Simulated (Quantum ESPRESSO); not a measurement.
# CaF2, fluorite: band edges under a change of volume

How fast do the gaps move when the cell is scaled evenly?

Calculated with Quantum ESPRESSO 7.5, PBEsol, GBRV 1.5 ultrasoft potentials, cutoff 680 eV, Fermi–Dirac smearing 0.02 eV, k-mesh 9×9×9, no spin polarisation, no spin-orbit coupling.

Reference cell, relaxed at zero pressure with PBEsol (Fm-3m): a = 3.8320 Å, b = 3.8320 Å, c = 3.8320 Å, α = 60.00°, β = 60.00°, γ = 60.00°.

```csv
atom,x,y,z
Ca,0.0000,0.0000,0.0000
F,0.2500,0.2500,0.2500
F,0.7500,0.7500,0.7500
```

Levels are read on the k-mesh and along lines from Γ to X = (0.5, 0, 0.5), L = (0.5, 0.5, 0.5), K = (0.375, 0.375, 0.75) and W = (0.5, 0.25, 0.75) in the reciprocal basis of this cell (the letters only name these points), and count from the highest filled level.

```csv
ln(V/V0),gap (eV),direct gap at Γ (eV)
−0.0619,7.609,7.880
−0.0408,7.481,7.750
0.0000,7.239,7.501
0.0198,7.124,7.383
0.0392,7.013,7.269
0.0583,6.907,7.159
```

**Question.** Fit the direct gap at Γ and give it at ln(V/V0) = −0.0202, a row left out above.

A straight line through the 6 rows: the means are 0.002433 for ln(V/V0) and 7.4903 for the level, Σ(Δx)² = 0.01079 and ΣΔxΔy = −0.06483, so the slope is −0.06483/0.01079 = −6.0096 and the intercept 7.4903 − (−6.0096)(0.002433) = 7.505.

The slope is the volume deformation potential of this gap, −6.01 eV, as a mean over the range. The line gives 7.626 eV. The run itself gives 7.623 eV, so the estimate misses by 0.003 eV; the fitted rows themselves lie up to 0.004 eV off the law.

The gap lies below the direct one at Γ in every row. Semilocal functionals give gaps that are too small, and the error differs from valley to valley, so the order of close valleys can be wrong too.

Measured cost of this study's runs, whether or not they are used above (Quantum ESPRESSO's pw.x, PBEsol, CaF2, 3 atoms, k-mesh 9×9×9, cutoff 680.3 eV), all on 4 MPI ranks of Arm Neoverse V1, shared host:

| run | runs | wall time |
| --- | --- | --- |
| cell relaxation | 1 | 15 s |
| relaxation of atoms, bands at fixed density and linear response | 7 | 35 to 57 s each |

[Logs are printed without paths, hosts, clocks, repeated set-up lines and the standing remarks that a program may print on its own settings, such as how far it seeks lower states.]
